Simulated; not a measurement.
# TiSi (model cell, started as CsCl type): following an unstable mode

Which phase does TiSi (model cell, started as CsCl type) fall into along its unstable mode, and how much energy does it gain?

Method: DFT PBEsol, scalar-relativistic, plane waves, PAW.

The structure was built from a prototype and need not be the compound's stable phase.

### 1. Starting point

Symmetry: Pm-3m, No. 221, cubic system. The conventional cell has a = 3.079 Å, b = 3.079 Å, c = 3.079 Å, α = 90.00°, β = 90.00°, γ = 90.00°. Ti has 8 Si at 2.67 Å nearest. Si has 8 Ti at 2.67 Å nearest. Farther neighbours are not listed.

### 2. Phonons on a q mesh

The cell comes from relaxations at this level that are not shown. Stability and thermal properties need the whole zone. Linear response on a 4×4×4 q mesh gives force constants as far as a supercell of that size would.

Contents of input.yaml:

```yaml
crystal:
  lattice:
    - [3.0785452698, 0.0, 0.0]
    - [0.0, 3.0785452698, 0.0]
    - [0.0, 0.0, 3.0785452698]
  atoms:
    - { symbol: Ti, position: [0.0, 0.0, 0.0] }
    - { symbol: Si, position: [0.5, 0.5, 0.5] }
kpoints:
  mp_grid: { grid: [12, 12, 12] }
hamiltonian:
  xc: pbesol
scf:
  occupations: { method: methfessel_paxton, width: 0.15 }
output:
  eigenvalues: true
phonons:
  method: dfpt
  qmesh: [4, 4, 4]
  temperatures: { t_max: 1000, t_step: 50 }
  qpath:
    path:
      - [[0.0, 0.0, 0.0], [0.0, 0.5, 0.0], [0.5, 0.5, 0.0], [0.0, 0.0, 0.0], [0.5, 0.5, 0.5], [0.0, 0.5, 0.0]]
      - [[0.5, 0.5, 0.5], [0.5, 0.5, 0.0]]
    npoints: 10
```

Started as:

```console
$ dft run input.yaml --threads 4 --pin off --max-ram 7168MiB --backend cpu --events-out ev --progress --plain --runs-dir out
```

Numbers of over 12 decimals in the logs are rounded to 6 here.

The program printed:

```text
Engine: dft, aarch64-unknown-linux-gnu
Pseudopotentials: kind: paw
Pseudopotential: Ti, paw, valence charge 12, recommended cutoff 420 eV (normal), Ti.paw
Pseudopotential: Si, paw, valence charge 4, recommended cutoff 420 eV (normal), Si.paw
Functional definition: PBEsol
  exchange = pbesol_x
  correlation = pbesol_c
Crystal: 2 atoms, lattice volume = 29.177 Å³
Basis set: ecut = 420 eV, 587 PW (Γ), exchange–correlation on 48×48×48 points (8 copies of the dense FFT grid, shifted against one another)
Bands: 12, of which v1, the nominal top of the filled ones, is band 8 counted from 1 (7 counted from 0)
Symmetry: 48 space group operations
k-points: 84 of 1728
Non-local potential: Ti, projectors of the file, l = 0: 3, l = 1: 2, l = 2: 3, l = 3: 1
Non-local potential: Si, projectors of the file, l = 0: 2, l = 1: 2, l = 2: 2
PAW form: soft (Blöchl's): semilocal exchange-correlation on the pseudo side does not see the compensation charge
PAW frozen core: Ti, regenerated for the run's functional, and the local potential with it (the file was generated under x = pbe(κ = 0.804, μ = 0.219515), c = pbe(β = 0.066725))
PAW frozen core: Si, regenerated for the run's functional, and the local potential with it (the file was generated under x = pbe(κ = 0.804, μ = 0.219515), c = pbe(β = 0.066725))
PAW one-centre angular grid: Ti, 590 points (default); XC on 64 Gauss nodes
PAW one-centre angular grid: Si, 110 points (default); XC on 64 Gauss nodes
Initial density: superposition of atomic densities (neutral atoms: chi_scale 0, normalization atom), corrected by the library's trained network
Initial wavefunctions: pseudopotential atomic-orbital guess
Functional: x = pbesol(κ = 0.804, μ = 0.123457), c = pbesol(β = 0.046)
SCF iter   1: F=—  HF=-3096.096648 eV  |F-HF|=—  |Δ(HF+E_count)|=         —  Δρ=5.16e-3  dr2=1.29e-2  ethr=1.77e-3  ⟨swp⟩=5.0  Hψ=5329  notcnv=0
preconditioner: auto → none  [metal: Δε(μ)=0.028 eV  Ē_g=6.026 eV  σ=0.150 eV  W_gap=0.16  n_scr=6 (ndim 8)  ℏωp=19.4 eV  f_vac=0.000  D(μ)=3.27/eV (n_scr^D=32)  sad-step TF]
SCF iter   2: F=—  HF=-3096.095235 eV  |F-HF|=—  |Δ(HF+E_count)|=   1.41e-3  S|Δr|=    0.00e0  Δρ=3.84e-3  dr2=8.04e-3  ethr=8.09e-5  ⟨swp⟩=1.0  Hψ=1680  notcnv=0
SCF iter   3: F=—  HF=-3096.093582 eV  |F-HF|=—  |Δ(HF+E_count)|=   1.65e-3  S|Δr|=    0.00e0  Δρ=7.31e-4  dr2=9.36e-5  ethr=5.03e-5  ⟨swp⟩=2.1  Hψ=1221  notcnv=0
SCF iter   4: F=—  HF=-3096.093572 eV  |F-HF|=—  |Δ(HF+E_count)|=   1.04e-5  S|Δr|=    0.00e0  Δρ=1.40e-4  dr2=1.37e-6  ethr=5.85e-7  ⟨swp⟩=2.6  Hψ=1625  notcnv=0
SCF iter   5: F=—  HF=-3096.093572 eV  |F-HF|=—  |Δ(HF+E_count)|=   1.35e-7  S|Δr|=    0.00e0  Δρ=1.13e-5  dr2=4.34e-8  ethr=8.54e-9  ⟨swp⟩=2.4  Hψ=1352  notcnv=0
SCF iter   6: F=—  HF=-3096.093572 eV  |F-HF|=—  |Δ(HF+E_count)|=   6.91e-9  S|Δr|=    0.00e0  Δρ=1.30e-6  dr2=4.16e-10  ethr=2.71e-10  ⟨swp⟩=2.3  Hψ=1329  notcnv=0
SCF iter   7: F=-3096.093572 eV  HF=-3096.093572 eV  |F-HF|=9.09e-13  |Δ(HF+E_count)|=  5.32e-11  S|Δr|=    0.00e0  Δρ=5.66e-8  dr2=6.68e-13  ethr=1.00e-12  ⟨swp⟩=3.9  Hψ=4266  notcnv=0
SCF 1 converged in 7 iterations: F = -3096.093572 eV  dr2 = 6.68e-13
  greatest PAW one-centre occupation: 0.999 electrons in one spin orbital (limit 2), on the Ti atom at site 0 (counted from 0), in its partial waves of l = 0
Initial density: read from a saved state, or passed on in memory by an earlier SCF of this step, an earlier step, the calling program or the single point that the run made first
iter 1 solved again at ethr=6.88e-9 eV; its pass at ethr=3.10e-3 eV (dr2=1.10e-6 eV) is discarded
SCF iter   1: F=—  HF=-3096.093572 eV  |F-HF|=—  |Δ(HF+E_count)|=         —  Δρ=6.35e-8  dr2=3.84e-13  ethr=6.88e-9  ⟨swp⟩=3.0  Hψ=8410  notcnv=0
eigensolver tolerance schedule: the retry pair's looser diagonalisation over-reported the residual by 2867937.90 of it (diagonalisation noise at an unbounded share of the residual, at the tolerance the schedule requests for it); recorded, not acted on — ethr = c·dr2/N_el stays at c = 1.0e-1
preconditioner: auto → none  [metal: Δε(μ)=0.025 eV  Ē_g=6.052 eV  σ=0.150 eV  W_gap=0.14  n_scr=6 (ndim 8)  ℏωp=19.4 eV  f_vac=0.000  D(μ)=3.28/eV (n_scr^D=32)]
SCF iter   2: F=-3096.093572 eV  HF=-3096.093572 eV  |F-HF|=1.36e-12  |Δ(HF+E_count)|=  9.81e-10  S|Δr|=    0.00e0  Δρ=5.56e-8  dr2=1.16e-12  ethr=1.00e-12  ⟨swp⟩=4.2  Hψ=3676  notcnv=0
SCF 2 converged in 2 iterations: F = -3096.093572 eV  dr2 = 1.16e-12
phonons: the bands overlap, so this run is a metal and interpolates without the dipole-dipole term. If the crystal is really an insulator or semiconductor, its LO-TO splitting is missing
NSCF: frozen V_eff on 84 k-points
NSCF: frozen V_eff on 196 k-points
DFPT response loops at q = (0, 0, 0) (fractional): preconditioner auto → Kerker (q_TF=auto, 2.468 Å⁻¹) (partly filled bands, converged f_vac=0.000); β = 1.00, the filter's whole step (`scf.mixing.beta` (0.50) is not read by the response loops under this deck's `scf.mixing.preconditioner`; to damp them name `kerker` or `kerker_dos`, under which they read `scf.mixing.beta`, and type it under 1.00, their step now; both keys bind the ground state too); Broyden in place of MSR1
NSCF: frozen V_eff on 1176 k-points
DFPT response loops at q = (0, 0, 0.25) (fractional): mixed as the last ones told, above
NSCF: frozen V_eff on 686 k-points
DFPT response loops at q = (0, 0, -0.5) (fractional): mixed as the last ones told, above
NSCF: frozen V_eff on 2016 k-points
DFPT response loops at q = (0, 0.25, 0.25) (fractional): mixed as the last ones told, above
NSCF: frozen V_eff on 1176 k-points
DFPT response loops at q = (0, 0.25, -0.5) (fractional): mixed as the last ones told, above
NSCF: frozen V_eff on 686 k-points
DFPT response loops at q = (0, -0.5, -0.5) (fractional): mixed as the last ones told, above
NSCF: frozen V_eff on 1872 k-points
DFPT response loops at q = (0.25, 0.25, 0.25) (fractional): mixed as the last ones told, above
NSCF: frozen V_eff on 2016 k-points
DFPT response loops at q = (0.25, 0.25, -0.5) (fractional): mixed as the last ones told, above
NSCF: frozen V_eff on 1176 k-points
DFPT response loops at q = (0.25, -0.5, -0.5) (fractional): mixed as the last ones told, above
NSCF: frozen V_eff on 392 k-points
DFPT response loops at q = (-0.5, -0.5, -0.5) (fractional): mixed as the last ones told, above
SCF converged after 7 iterations
Stability not checked: this state was not tested for a lower state beside it, because cold or Methfessel-Paxton smearing, or corrected tetrahedra, fill the levels in a way that the test cannot read (fill_not_monotonic; see scf.lower_state_search)
Free energy (F): -3096.093572 eV
Harris-Foulkes:  -3096.093572 eV  (|F-HF|=9.09e-13)
Internal energy: -3096.093027 eV  (E = F + TS)
E sigma→0 (E₀):  -3096.093436 eV
Entropy (-TS):   -0.000545 eV (-0.273 meV/atom)
Fermi energy:    13.264895 eV
Step filling:    the computed levels leave a gap of 0.0152 eV = 0.1 smearing widths at the electron count; against every level under it full and every level over it empty, smearing changes F+E_penalty+E_count by +0.143 meV and its σ→0 estimate by +0.279 meV
--- Per-component energies (eV) ---
  E_band       = -127.331636
  E_kinetic    = 316.728291
  E_local      = -928.353150  (includes V_loc(G=0)·N_el)
  E_nonlocal   = 35.761761
  E_hartree    = 396.685520
  E_xc         = -153.543836
  E_vxc        = -171.172234  (∫ρ·V_xc dr)
  E_paw        = -1521.796854  (= ΣΔE_a)
  E_vpaw       = -173.667486  (= ΣTr[D̂ρ^β])
  E_aug_tail   = 0.000117  (compensation charges beyond the density's cutoff)
  E_ewald      = -1241.745820
  E_core_change = 0.170945  (= ΣΔE_core)
  E_smearing   = -0.000545  (= −TS)
  E_closure    = 0.000000  (closes the sum)
  Σ components = -3096.093572   (vs F -3096.093572, Δ=0.00e0)
--- Band table (eV; the first three rows and the last of 84) ---
  k-point 0: bands = [... 4 lower, 1.8219, 11.6352, 11.6352, 15.3784, 15.3784, 15.3784, 15.8607, 15.8607]
  k-point 1: bands = [... 4 lower, 1.9355, 11.4739, 11.6951, 14.8276, 14.8276, 15.3964, 15.6207, 16.4861]
  k-point 2: bands = [... 4 lower, 2.2703, 10.8903, 11.8669, 14.1820, 14.1820, 15.3517, 15.4461, 17.3627]
  k-point 83: bands = [... 4 lower, 8.8864, 8.8864, 8.8864, 9.8629, 16.2695, 16.2695, 16.2695, 16.6097]
--- Phonons (Γ-DFPT): 2 representative perturbations + reference (Σ response iterations 6) ---
  ASR residual: 8.262e-6 → 0.000e0 eV/Å²; symmetrization residual: 1.590e-6 eV/Å²
  ASR residual per site (eV/Å²): 8.26e-6 3.03e-6
  Γ frequencies (cm⁻¹): 0.00 0.00 0.00 275.55 275.55 275.55
--- Phonons (arbitrary-q DFPT): 10 irreducible q on the 4×4×4 mesh ---
  q = [0.0000, 0.0000, 0.0000] (star 1, of the zone-centre solve; hermiticity 6.44e-7, symmetrization 4.24e-12): -0.00 -0.00 0.00 275.55 275.55 275.55
  q = [0.0000, 0.0000, 0.2500] (star 6, 4 solved perturbations in 1848 linear systems a pass and spin channel, the states on 588 of 1728 k-point pairs; hermiticity 9.69e-7, symmetrization 3.17e-12): -119.40 -119.40 -107.96 261.22 261.22 279.04
  q = [0.0000, 0.0000, -0.5000] (star 3, 4 solved perturbations in 1078 linear systems a pass and spin channel, the states on 343 of 1728 k-point pairs; hermiticity 2.64e-14, symmetrization 1.57e-12): -114.28 -114.28 166.98 181.79 188.51 188.51
  q = [0.0000, 0.2500, 0.2500] (star 12, 4 solved perturbations in 3108 linear systems a pass and spin channel, the states on 1008 of 1728 k-point pairs; hermiticity 6.93e-7, symmetrization 7.64e-14): -193.58 -56.26 148.64 182.59 253.70 301.22
  q = [0.0000, 0.2500, -0.5000] (star 12, 6 solved perturbations on 588 of 1728 k-point pairs; hermiticity 2.73e-7, symmetrization 9.99e-15): -140.37 -94.76 107.84 203.60 266.76 271.35
  q = [0.0000, -0.5000, -0.5000] (star 3, 4 solved perturbations in 1078 linear systems a pass and spin channel, the states on 343 of 1728 k-point pairs; hermiticity 2.70e-8, symmetrization 4.10e-13): -191.42 -191.42 130.60 175.98 304.80 304.80
  q = [0.2500, 0.2500, 0.2500] (star 8, 2 solved perturbations on 936 of 1728 k-point pairs; hermiticity 4.59e-7, symmetrization 1.08e-12): -146.03 -146.03 83.82 242.20 264.84 264.84
  q = [0.2500, 0.2500, -0.5000] (star 12, 4 solved perturbations in 3108 linear systems a pass and spin channel, the states on 1008 of 1728 k-point pairs; hermiticity 3.17e-7, symmetrization 3.01e-13): -127.21 -111.69 128.73 175.92 265.79 274.12
  q = [0.2500, -0.5000, -0.5000] (star 6, 4 solved perturbations in 1848 linear systems a pass and spin channel, the states on 588 of 1728 k-point pairs; hermiticity 2.33e-9, symmetrization 2.51e-13): -110.17 -110.17 158.00 173.70 256.47 256.47
  q = [-0.5000, -0.5000, -0.5000] (star 1, 2 solved perturbations on 196 of 1728 k-point pairs; hermiticity 1.55e-14, symmetrization 2.55e-12): 80.87 80.87 80.87 164.57 164.57 164.57
  sum rule: each row above includes the acoustic sum rule's correction from the zone centre's row sums; it moved no ω² by more than (0.22 cm⁻¹)²
  mesh force constants: q→R imaginary residual 8.76e-18; ASR residual 8.262e-6 → 0.000e0 eV/Å²; symmetrization residual 1.998e-15 eV/Å²
  interpolated dispersion: 62 rows × 6 modes
  density of states and harmonic sums: on the 20×20×20 q-mesh, interpolated from the force constants of a 4×4×4 supercell (no non-analytic term)
  largest difference from the sums on the solved wave vectors: F 4.00e-2 eV, S 5.10e-5 and C_V 1.37e-5 eV/K
  zero-point energy: 0.052374 eV/cell   skipped modes (ω ≤ 0): 559, of them read as no rigid motion or as one in doubt: 556 (1.950e0 modes/cell left out, lowest -193.58 cm⁻¹)   left out of the sums: 3.25e-1 of the cell's modes: C_V's classical limit lies that fraction below 3 k_B per atom; for a crystal, a wire or a layer, F and S can be off by more, and a phonons.interpolated_qmesh denser along its periods is the remedy for the sampling
```

It took 2 min on 4 threads of Arm Neoverse V2, shared host; peak memory 1.2 GiB; 7.5 min of CPU time.

The column dr2 measures how far the density is from self-consistency, as an energy; F and HF (Harris–Foulkes) agree once it is small.

This step gave:

| Property | Result |
| --- | --- |
| volume per atom | 14.59 Å³ |
| gap on the k-mesh | 0 eV |
| sum-rule residual before enforcement | 8.26e-6 eV/Å² |
| lowest frequency on the path | -193.6 cm⁻¹ |
| point group | m-3m |
| highest frequency on the path or at a solved wavevector | 304.8 cm⁻¹ |
| highest optical mode at the zone centre (no LO-TO term) | 275.6 cm⁻¹ |
| lowest optical zone-centre mode | 275.6 cm⁻¹ |
| lowest mode on the q mesh (acoustic modes at Γ apart) | -193.6 cm⁻¹ |

Frequencies (cm⁻¹) solved at each irreducible wavevector; negative means imaginary. Frequencies by wavevector, by row:

| q in reciprocal lattice units | star | mode 1 | mode 2 | mode 3 | mode 4 | mode 5 | mode 6 |
| --- | --- | --- | --- | --- | --- | --- | --- |
| 0 0 0 | 1 | 0 | 0 | 0 | 275.6 | 275.6 | 275.6 |
| 0 0 0.25 | 6 | -119.4 | -119.4 | -108 | 261.2 | 261.2 | 279 |
| 0 0 -0.5 | 3 | -114.3 | -114.3 | 167 | 181.8 | 188.5 | 188.5 |
| 0 0.25 0.25 | 12 | -193.6 | -56.3 | 148.6 | 182.6 | 253.7 | 301.2 |
| 0 0.25 -0.5 | 12 | -140.4 | -94.8 | 107.8 | 203.6 | 266.8 | 271.4 |
| 0 -0.5 -0.5 | 3 | -191.4 | -191.4 | 130.6 | 176 | 304.8 | 304.8 |
| 0.25 0.25 0.25 | 8 | -146 | -146 | 83.8 | 242.2 | 264.8 | 264.8 |
| 0.25 0.25 -0.5 | 12 | -127.2 | -111.7 | 128.7 | 175.9 | 265.8 | 274.1 |
| 0.25 -0.5 -0.5 | 6 | -110.2 | -110.2 | 158 | 173.7 | 256.5 | 256.5 |
| -0.5 -0.5 -0.5 | 1 | 80.9 | 80.9 | 80.9 | 164.6 | 164.6 | 164.6 |

Interpolated from a 4×4×4 q mesh. The phonon branches at the labelled points (cm⁻¹):

| point | branch 1 | branch 2 | branch 3 | branch 4 | branch 5 | branch 6 |
| --- | --- | --- | --- | --- | --- | --- |
| Γ | 0 | 0 | 0 | 276 | 276 | 276 |
| halfway | -119 | -119 | -108 | 261 | 261 | 279 |
| X | -114 | -114 | 167 | 182 | 188 | 188 |
| halfway | -140 | -95 | 108 | 204 | 267 | 271 |
| M | -191 | -191 | 131 | 176 | 305 | 305 |
| halfway | -194 | -56 | 149 | 183 | 254 | 301 |
| Γ | 0 | 0 | 0 | 276 | 276 | 276 |
| halfway | -146 | -146 | 84 | 242 | 265 | 265 |
| R | 81 | 81 | 81 | 165 | 165 | 165 |
| halfway | -127 | -112 | 129 | 176 | 266 | 274 |
| X | -114 | -114 | 167 | 182 | 188 | 188 |
| jump to R | 81 | 81 | 81 | 165 | 165 | 165 |
| halfway | -110 | -110 | 158 | 174 | 256 | 256 |
| M | -191 | -191 | 131 | 176 | 305 | 305 |

The phonon branches as a text plot (rows in cm⁻¹):

```
    294 |           *************   ***                       ***
    274 |*****      *         ******   ****        ***
    253 |   ***    *      *  * *    *    ***       *  *      *
    232 |     *   *        **           *  **     *    *    *
    211 |      * * *      *** *      **          *     **  *
    191 |      **** *** **   *         *    **  *    *****
    170 |       **     *               *     ***** **    ********
    149 |                    *                    **    *   ****
    128 |      *    ******           **          *  *      *    *
    108 |                 *   *                      * *
     87 |         **       **       *   *    ****     *   *
     66 |                  **  *            *   *         *
     45 |                          *         *
     24 |          *            *                *    *
      4 |                        **
    -17 |         *
    -38 |*                       *         *     *     *   *
    -59 | *   *              *   * *        *
    -79 |  *                  * *        **       *  *      *
   -100 |   **   *        *    *         ***       *    *    *
   -121 |   ** *****            *   *               *  ***
   -142 |     *     *    *              *            **
   -162 |           **         *     ***                      *
   -183 |             *********                                **
         Γ      X      M          Γ            R        X|R     M
```

Symmetry leaves 10 wavevectors to solve. The lowest mode among them, the acoustic zeros apart, lies at q = (0, 0.25, 0.25) and is imaginary, 193.6i cm⁻¹, so the energy falls along it.

### 3. The mode frozen in, largest atomic shift 0 Å

The mode followed lies at q = (0, -0.5, -0.5) with frequency 191.4i cm⁻¹ and is 2-fold degenerate, one of the unstable modes though not the softest. At small amplitude the distorted cell has space group no. 51 by a symmetry search on the positions. The undistorted cell that holds it gives the zero of energy on the same k mesh.

System of this step: TiSi (model cell, started as CsCl type). It takes space group Pm-3m (No. 221, cubic). The conventional cell has a = 3.079 Å, b = 3.079 Å, c = 3.079 Å, α = 90.00°, β = 90.00°, γ = 90.00°. Ti has 8 Si at 2.67 Å nearest. Si has 8 Ti at 2.67 Å nearest. Farther neighbours are not listed.

Contents of input.yaml:

```yaml
crystal:
  lattice:
    - [-3.0785452698, 0.0, 0.0]
    - [0.0, -3.0785452698, -3.0785452698]
    - [0.0, -3.0785452698, 3.0785452698]
  atoms:
    - { symbol: Ti, position: [0.0, 0.0, 0.0] }
    - { symbol: Ti, position: [0.0, 0.5, 0.5] }
    - { symbol: Si, position: [0.5, 0.0, 0.5] }
    - { symbol: Si, position: [0.5, 0.5, 0.0] }
kpoints:
  mp_grid: { grid: [12, 8, 8] }
hamiltonian:
  xc: pbesol
scf:
  occupations: { method: methfessel_paxton, width: 0.15 }
output:
  forces: true
  stress: true
  eigenvalues: true
```

The program printed:

```text
[...]
Crystal: 4 atoms, lattice volume = 58.353 Å³
Basis set: ecut = 420 eV, 1139 PW (Γ), exchange–correlation on 48×60×60 points (8 copies of the dense FFT grid, shifted against one another)
Bands: 20, of which v1, the nominal top of the filled ones, is band 16 counted from 1 (15 counted from 0)
Symmetry: 32 space group operations
[...]
k-points: 105 of 768
[...]
--- Band table (eV; the first three rows and the last of 105) ---
  k-point 0: bands = [... 12 lower, 11.6353, 11.6366, 11.6951, 14.0467, 14.0467, 15.3793, 15.3802, 15.3802]
  k-point 1: bands = [... 12 lower, 11.5313, 11.6381, 12.1017, 13.9762, 14.0935, 14.6839, 14.8372, 15.3252]
  k-point 2: bands = [... 12 lower, 11.2608, 11.5351, 12.7300, 13.8088, 13.8283, 14.2284, 14.2867, 15.1707]
  k-point 104: bands = [... 12 lower, 9.8042, 9.8042, 11.6922, 11.6922, 14.0458, 14.0458, 14.0471, 14.0471]
[key lines of the parts left out:]
SCF converged after 6 iterations
Free energy (F): -6192.189059 eV
Fermi energy:    13.266869 eV
P = ⅓ Tr σ = -0.0234 GPa (-0.234 kbar)
```

Elapsed: 1.4 s, on 4 threads; peak memory 0.41 GiB; 5.2 s of CPU time.

Numbers from this step:

* pressure: -0.02338 GPa
* energy from the undistorted cell: 0 meV/atom

The run ends at a pressure of -0.02 GPa.

(Continued in part 2 of 2.)

[Logs are printed without paths, hosts, clocks, repeated set-up lines and the standing remarks that a program may print on its own settings, such as how far it seeks lower states.]

[Hosts, paths, dates, database ids (printed as entryN), source tags and the programs' standing remarks are cut or masked in the printed files.]
